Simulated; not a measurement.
# From PBEsol to G0W0: MoS2/WS2 (heterobilayer)

Wanted: the fundamental gap of MoS2/WS2 (heterobilayer) with a many-body correction, and what it costs.

Calculated with an electronic-structure code; PBEsol, then G0W0 on it, plane waves, PAW.

**1. Starting point**

The cell holds 6 atoms: 1 Mo, 4 S and 1 W. Its edges and angles: a = 3.116 Å, b = 3.116 Å, c = 41.200 Å, α = 90.0°, β = 90.0°, γ = 120.0°. Regions: layer 1 (MoS2), 3 atoms (1 Mo and 2 S); layer 2 (WS2), 3 atoms (1 W and 2 S). Vacuum lies along c.

The structure was relaxed with PBEsol-D3(BJ). The runs that relaxed it are not among those shown. Spin-orbit coupling is left out unless a step names it. The default PAW set here is soft_1. Its files were made with PBE; for other functionals the partial waves and projectors stay those of PBE. The Coulomb interaction is cut off across the vacuum.

**2. Bands along the symmetry lines**

The cheap functional maps the bands first; the places of the edges decide which points the dearer methods must see.

This step: DFT, PBEsol, plane waves, PAW.

File input.yaml:

```yaml
crystal:
  lattice:
    - [3.1163843718, 0.0, 0.0]
    - [-1.5581921859, 2.6988680339, 0.0]
    - [0.0, 0.0, 41.2]
  atoms:
    - { symbol: Mo, position: [0.3333333333, 0.6666666667, 0.4284835154] }
    - { symbol: S, position: [0.6666666667, 0.3333333333, 0.4664004256] }
    - { symbol: S, position: [0.6666666667, 0.3333333333, 0.3905485319] }
    - { symbol: W, position: [0.6666666667, 0.3333333333, 0.5712424273] }
    - { symbol: S, position: [0.3333333333, 0.6666666667, 0.6094514681] }
    - { symbol: S, position: [0.3333333333, 0.6666666667, 0.5330469004] }
  periodic: [true, true, false]
kpoints:
  mp_grid: { grid: [9, 9, 1] }
  band_path:
    path:
      - [0, 0, 0]
      - [0.5, 0, 0]
      - [0.3333333333333, 0.3333333333333, 0]
      - [0, 0, 0]
    npoints: 10
hamiltonian:
  xc: pbesol
  pseudopotentials: { kind: paw, paw: { folder: "./paw" } }
scf:
  occupations: { method: fermi_dirac, width: 0.02 }
  n_extra_bands: 6
output:
  eigenvalues: true
  write_density: true
  write_potential: true
  elf: true
  volumetric_format: npy
```

Command:

```
> dft run input.yaml --threads 3 --pin off --max-ram 92160MiB --backend cuda --events-out ev --progress --plain --runs-dir out --devices 1 --max-vram 13GiB
```

Numbers of over 12 decimals in the logs are rounded to 6 here.

The program printed:

```text
Warning: <dir> the record states the generating functional pbe (its physics header spells it `PBE`), which answers neither for hamiltonian.xc's functional nor for the pbesol family's — results may be inconsistent (PPs are generated against a specific XC)
Warning: <dir> the record states the generating functional pbe (its physics header spells it `PBE`), which answers neither for hamiltonian.xc's functional nor for the pbesol family's — results may be inconsistent (PPs are generated against a specific XC)
Warning: <dir> the record states the generating functional pbe (its physics header spells it `PBE`), which answers neither for hamiltonian.xc's functional nor for the pbesol family's — results may be inconsistent (PPs are generated against a specific XC)
scf.n_extra_bands = 6 over 26 filled bands (N_el = 52.0): the run solves 32 bands
GPUs: using 1 of 1 available (devices: 1).
Engine: dft, x86_64-unknown-linux-gnu
Pseudopotentials: kind: paw
Pseudopotential: Mo, paw, valence charge 14, recommended cutoff 420 eV (normal), <dir>
Pseudopotential: S, paw, valence charge 6, recommended cutoff 420 eV (normal), <dir>
Pseudopotential: W, paw, valence charge 14, recommended cutoff 420 eV (normal), <dir>
Functional definition: PBEsol
  exchange = pbesol_x
  correlation = pbesol_c
device memory: the entry about to start is reckoned to put 3.0 GiB on a device that reports 61.1 GiB free (of which the cap on the GPU budget leaves the run 13.0 GiB)
GPU FFT provider: cuFFT
GPU libraries: cuBLAS 13.8.2, cuFFT 12.4.0, cuSOLVER 12.3.4
Crystal: 6 atoms, lattice volume = 346.521 Å³
Basis set: ecut = 420 eV, 6725 PW (Γ)
Bands: 32, of which v1, the nominal top of the filled ones, is band 26 counted from 1 (25 counted from 0)
Symmetry: 6 space group operations
Space group: P3m1 (ITA 156), of the structure as read, at distance tolerance 7.0e-5 Å
k-points: 12 of 81 (time reversal used)
Non-local potential: Mo, projectors of the file, l = 0: 3, l = 1: 2, l = 2: 2, l = 3: 1
Non-local potential: S, projectors of the file, l = 0: 2, l = 1: 2, l = 2: 1
Non-local potential: W, projectors of the file, l = 0: 3, l = 1: 2, l = 2: 2, l = 3: 1
PAW form: soft (Blöchl's): semilocal exchange-correlation on the pseudo side does not see the compensation charge
PAW frozen core: Mo, regenerated for the run's functional, and the local potential with it (the file was generated under x = pbe(κ = 0.804, μ = 0.219515), c = pbe(β = 0.066725))
PAW frozen core: S, regenerated for the run's functional, and the local potential with it (the file was generated under x = pbe(κ = 0.804, μ = 0.219515), c = pbe(β = 0.066725))
PAW frozen core: W, regenerated for the run's functional, and the local potential with it (the file was generated under x = pbe(κ = 0.804, μ = 0.219515), c = pbe(β = 0.066725))
PAW one-centre angular grid: Mo, 590 points (default); XC on 64 Gauss nodes
PAW one-centre angular grid: S, 110 points (default); XC on 64 Gauss nodes
PAW one-centre angular grid: W, 590 points (default); XC on 64 Gauss nodes
Initial wavefunctions: pseudopotential atomic-orbital guess
GPU buffer pool allocated for 165888 grid points (all kernels)
GPU transforms: local potential and band sums: pruned to the plane-wave sphere, on 24×24×288
Functional: x = pbesol(κ = 0.804, μ = 0.123457), c = pbesol(β = 0.046)
SCF iter   1: F=—  HF=-18702.022077 eV  |F-HF|=—  |Δ(HF+E_count)|=         —  Δρ=3.76e-2  dr2=6.79e0  ethr=3.10e-3  ⟨swp⟩=19.1  Hψ=3602  notcnv=0
preconditioner: auto → Resta (q_TF=auto, 1.989 Å⁻¹)  ε∞=2.9  [insulator: Δε(μ)=1.044 eV  Ē_g=8.797 eV  σ=0.020 eV  W_gap=1.00  n_scr=26 (ndim 8)  ℏωp=12.0 eV  f_vac=0.688  D(μ)=0.00/eV (n_scr^D=0)  ε∞_Penn≈2.9  vacuum switching on, ρ_ref=5.6e-3 e/Å³]
SCF iter   2: F=—  HF=-18700.825210 eV  |F-HF|=—  |Δ(HF+E_count)|=    1.20e0  Δρ=2.07e-2  dr2=4.19e0  ethr=3.10e-3  ⟨swp⟩=4.6  Hψ=1131  notcnv=0  defer=12
preconditioner: auto → LDOS  [insulator: Δε(μ)=0.095 eV  Ē_g=8.097 eV  σ=0.020 eV  W_gap=0.82  n_scr=26 (ndim 8)  ℏωp=12.0 eV  f_vac=0.689  D(μ)=0.27/eV (n_scr^D=4)  ε∞_Penn≈3.2  β→1.0]
SCF iter   3: F=—  HF=-18700.587235 eV  |F-HF|=—  |Δ(HF+E_count)|=   2.38e-1  Δρ=1.23e-2  dr2=2.36e0  ethr=3.10e-3  ⟨swp⟩=5.1  Hψ=1060  notcnv=0  defer=12
SCF iter   4: F=—  HF=-18700.442907 eV  |F-HF|=—  |Δ(HF+E_count)|=   1.44e-1  Δρ=8.17e-3  dr2=2.50e0  ethr=3.10e-3  ⟨swp⟩=4.3  Hψ=774  notcnv=0  defer=12
SCF iter   5: F=—  HF=-18700.223235 eV  |F-HF|=—  |Δ(HF+E_count)|=   2.20e-1  Δρ=3.32e-3  dr2=1.13e-1  ethr=3.10e-3  ⟨swp⟩=3.8  Hψ=649  notcnv=0
SCF iter   6: F=—  HF=-18700.245645 eV  |F-HF|=—  |Δ(HF+E_count)|=   2.24e-2  Δρ=3.20e-3  dr2=2.16e-1  ethr=2.17e-4  ⟨swp⟩=4.2  Hψ=916  notcnv=0  defer=24
SCF iter   7: F=—  HF=-18700.226858 eV  |F-HF|=—  |Δ(HF+E_count)|=   1.88e-2  Δρ=1.54e-3  dr2=5.39e-2  ethr=2.17e-4  ⟨swp⟩=5.3  Hψ=1293  notcnv=0
SCF iter   8: F=—  HF=-18700.220990 eV  |F-HF|=—  |Δ(HF+E_count)|=   5.87e-3  Δρ=6.93e-4  dr2=6.68e-3  ethr=1.04e-4  ⟨swp⟩=4.2  Hψ=712  notcnv=0
SCF iter   9: F=—  HF=-18700.220163 eV  |F-HF|=—  |Δ(HF+E_count)|=   8.27e-4  Δρ=2.21e-4  dr2=2.41e-4  ethr=1.28e-5  ⟨swp⟩=3.2  Hψ=857  notcnv=0
SCF iter  10: F=—  HF=-18700.220189 eV  |F-HF|=—  |Δ(HF+E_count)|=   2.63e-5  Δρ=9.32e-5  dr2=3.31e-5  ethr=4.63e-7  ⟨swp⟩=3.7  Hψ=978  notcnv=0  defer=4
SCF iter  11: F=—  HF=-18700.220521 eV  |F-HF|=—  |Δ(HF+E_count)|=   3.32e-4  Δρ=2.97e-5  dr2=1.05e-5  ethr=6.36e-8  ⟨swp⟩=3.1  Hψ=795  notcnv=0  defer=4
SCF iter  12: F=—  HF=-18700.220520 eV  |F-HF|=—  |Δ(HF+E_count)|=   1.18e-6  Δρ=9.08e-6  dr2=6.60e-7  ethr=2.03e-8  ⟨swp⟩=2.9  Hψ=708  notcnv=0  defer=4
SCF iter  13: F=—  HF=-18700.220520 eV  |F-HF|=—  |Δ(HF+E_count)|=   4.19e-8  Δρ=4.37e-6  dr2=4.20e-7  ethr=1.27e-9  ⟨swp⟩=3.6  Hψ=839  notcnv=0  defer=4
SCF iter  14: F=—  HF=-18700.220520 eV  |F-HF|=—  |Δ(HF+E_count)|=   6.36e-9  Δρ=2.96e-6  dr2=1.49e-7  ethr=8.08e-10  ⟨swp⟩=3.0  Hψ=643  notcnv=0  defer=4
SCF iter  15: F=-18700.220520 eV  HF=-18700.220520 eV  |F-HF|=4.50e-8  |Δ(HF+E_count)|=   6.75e-9  Δρ=1.30e-6  dr2=4.87e-8  ethr=1.92e-10  ⟨swp⟩=9.6  Hψ=1306  notcnv=0
SCF 1 converged in 15 iterations: F = -18700.220520 eV  dr2 = 4.87e-8
  greatest PAW one-centre occupation: 0.999 electrons in one spin orbital (limit 2), on the W atom at site 3 (counted from 0), in its partial waves of l = 0
device memory: the entry about to start is reckoned to put 3.9 GiB on a device that reports 54.3 GiB free (of which the cap on the GPU budget leaves the run 13.0 GiB)
NSCF: frozen V_eff on 31 k-points
WARN: The output density's exchange-correlation potential varies sharply where the density is thin. Do not read a vacuum level from v_tot or v_xc, or from such a field of the output density. On a cell that repeats whose density bears no net charge and no dipole along the vacuum's axis use v_es (v_loc + v_h of the components); under efield.dipole_correction with no amplitude use v_es + v_field, which holds any externa [...]
SCF converged after 15 iterations
Free energy (F): -18700.220520 eV
Harris-Foulkes:  -18700.220520 eV  (|F-HF|=4.50e-8)
Internal energy: -18700.220520 eV  (E = F + TS)
E sigma→0 (E₀):  -18700.220520 eV
Fermi energy:    -4.680051 eV
--- Per-component energies (eV) ---
  E_band       = -1200.479747
  E_kinetic    = 1273.131213
  E_local      = -196547.632446  (includes V_loc(G=0)·N_el)
  E_nonlocal   = 266.173106
  E_hartree    = 97478.106530
  E_xc         = -796.186336
  E_vxc        = -784.678267  (∫ρ·V_xc dr)
  E_paw        = -13974.555010  (= ΣΔE_a)
  E_vpaw       = -363.671006  (= ΣTr[D̂ρ^β])
  E_aug_tail   = 0.000194  (compensation charges beyond the density's cutoff)
  E_ewald      = 93600.063273
  E_core_change = 0.678955  (= ΣΔE_core)
  E_smearing   = -0.000000  (= −TS)
  E_closure    = 0.000000  (closes the sum)
  Σ components = -18700.220520   (vs F -18700.220520, Δ=0.00e0)
--- Band table (eV; the first three rows and the last of 12) ---
  k-point 0: bands = [... 22 lower, -7.2437, -7.2437, -6.2355, -5.2400, -2.9896, -2.9896, -2.7684, -2.7684, ... 2 higher]
  k-point 1: bands = [... 22 lower, -7.2082, -6.8005, -6.2578, -5.5922, -3.1959, -3.1485, -2.9889, -2.9428, ... 2 higher]
  k-point 2: bands = [... 22 lower, -7.4691, -7.0089, -6.6017, -6.4972, -3.7639, -3.3773, -3.2893, -3.0043, ... 2 higher]
  k-point 11: bands = [... 22 lower, -8.0957, -8.0917, -5.9677, -5.7251, -4.0223, -3.6655, -3.2101, -2.2881, ... 2 higher]
```

The job ended after 17 s (1 × NVIDIA H100 80GB HBM3 (shared by 6 runs) with 3 threads of AMD EPYC 7R13 (Zen 3), shared host; peak memory 1 GiB; 7.8 s of CPU time).

In the SCF lines HF is the Harris–Foulkes energy and dr2 the Hartree energy of the density residual, in eV; the loop may stop once dr2 is under the threshold and the program's other checks hold. Hψ counts applications of the Hamiltonian.

This step gave:

```yaml
filled_bands: 26
gap: 1.080 eV
valence_top_at: Γ
conduction_bottom_at: k = (0.167, 0.167, 0.000)
least_direct_gap: 1.703 eV
cell_height: 41.20 Å
thickness_between_outer_atoms: 9.019 Å
ionisation_potential_top_face: 5.214 eV
electron_affinity_top_face: 4.134 eV
```

The gap is indirect, with the least direct gap 0.62 eV higher.

Electronic bands along the path, in eV, zero at the top of the highest nominally filled band:

```csv
point,band 23,band 24,band 25,band 26,band 27,band 28,band 29,band 30
Γ,-2.00,-2.00,-1.00,0.00,2.25,2.25,2.47,2.47
halfway,-2.34,-1.90,-1.54,-1.43,1.45,1.79,1.98,2.19
M,-1.68,-1.52,-1.47,-1.36,1.81,2.29,2.65,3.03
halfway,-2.87,-2.51,-1.06,-0.88,1.68,2.27,2.51,2.68
K,-2.86,-2.85,-0.73,-0.49,1.22,1.57,2.03,2.95
halfway,-1.87,-1.71,-1.51,-1.41,1.08,1.65,1.95,2.17
Γ,-2.00,-2.00,-1.00,0.00,2.25,2.25,2.47,2.47
```

Valence density in the ca plane at fractional y = 0.333, with atoms of S and W within 0.2 Å of it. It is the smooth field of the valence electrons, not physical close to the nuclei.

Ten steps, logarithmic in the rise over the least value, from '0' (0.0 e/Å³) to '9' (5.5 e/Å³), each cell a mean:
```
13456654444566532123445677644332100000000000
24666654345666653112346999853321000000000000
24664664345645653112347999953211000000000000
24566654345666642112346899853321000000000000
12455554444555432123444677544432100000000000
01234445554443321234554444445543100000000000
01123345654332211234554433445543100000000000
01234444554444321234454444445442100000000000
```
Columns run along c (16.0 Å, from fractional 0.36 to 0.75 of the cell), rows up along a (3.1 Å). Atoms in or near the plane, at fractional coordinates: S at (0.47, 0.67), S at (0.39, 0.67), W at (0.57, 0.67).

Electrostatic potential energy in the ca plane at fractional y = 0.333, with atoms of S and W within 0.2 Å of it. With pseudopotentials it is smooth inside the atoms' cores, unlike the true potential.

Ten even steps from '0' (-50 eV) to '9' (0 eV), each cell a mean:
```
99999999999999999975457888864479999988732257
99999999999999999840006888710037999998400016
99999999999999999821204888602117999997300005
99999999999999999840016888720038999998400016
99999999999999999986568777875579999988743357
99999999999999999999888656788999999877887788
99999999999999999999987545789999998767888888
99999999999999999998888666788899999878877788
```
Columns run along c (16.0 Å, from fractional 0.22 to 0.60 of the cell; values clipped at the 3rd and 97th percentile), rows up along a (3.1 Å). Atoms in or near the plane, at fractional coordinates: S at (0.47, 0.67), S at (0.39, 0.67), W at (0.57, 0.67).

(Continued in part 2 of 2.)

[Paths, hosts, dates, memory and timing lines, banners, echoed tables and standing remarks are left out of the program output.]

[Logs are printed without paths, hosts, clocks, repeated set-up lines and the standing remarks that a program may print on its own settings, such as how far it seeks lower states.]

[Runs of the session that timed out or met a known fault of the program may be left out.]

[Cells called generated may have been cut or substituted from an entry of the Crystallography Open Database or the Materials Project.]

[Hosts, paths, dates, database ids (printed as entryN), source tags and the programs' standing remarks are cut or masked in the printed files.]
